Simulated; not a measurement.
Records of electronic-structure calculations.

```json
{"subject": "Slab bands of 1T-PtTe2, 2 layers", "lattice_ang": [[3.976, -0.0, -0.0], [-1.988, 3.4433, -0.0], [0.0, 0.0, 24.8742]], "atoms": [["Te", 0.6667, 0.3333, 0.3417], ["Pt", 0.0, 0.0, 0.3971], ["Te", 0.3333, 0.6667, 0.4508], ["Te", 0.6667, 0.3333, 0.5492], ["Pt", 1.0, 1.0, 0.6029], ["Te", 0.3333, 0.6667, 0.6583]], "method": "plane-wave DFT, LDA, built-in PAW (and 1 further level or step)", "program": "unnamed code", "settings_of_one_run": "cutoff 420 eV, 12×12×1 k-mesh, smearing width 0.05 eV, surface 1T-PtTe2, 2 layers", "cost": "5 runs, 12 min in all on 4 threads of Arm Neoverse V1, shared host (the runs of this entry)", "notes": "The program’s warnings: xc potential rough in thin density. The slab has an inversion centre, so with spin-orbit coupling every level stays doubly degenerate, and a Rashba splitting of one face can’t be read off as a split pair. Image-potential states are missing at this level, since the potential falls off too fast in the vacuum.", "results": {"work_function": "4.49 eV", "level_with_weight_on_the_outer_layers_nearest_the_fermi_level_at_the_zone_centre": "-2.28 eV"}}
```

[Logs are printed without paths, hosts, clocks, repeated set-up lines and the standing remarks that a program may print on its own settings, such as how far it seeks lower states.]

[Hosts, paths, dates, database ids (printed as entryN), source tags and the programs' standing remarks are cut or masked in the printed files.]

[Maps of the electrostatic potential energy from the program leave out the sawtooth potential of an applied field or a dipole correction, so their vacuum need not be flat; planar profiles and work functions include it.]
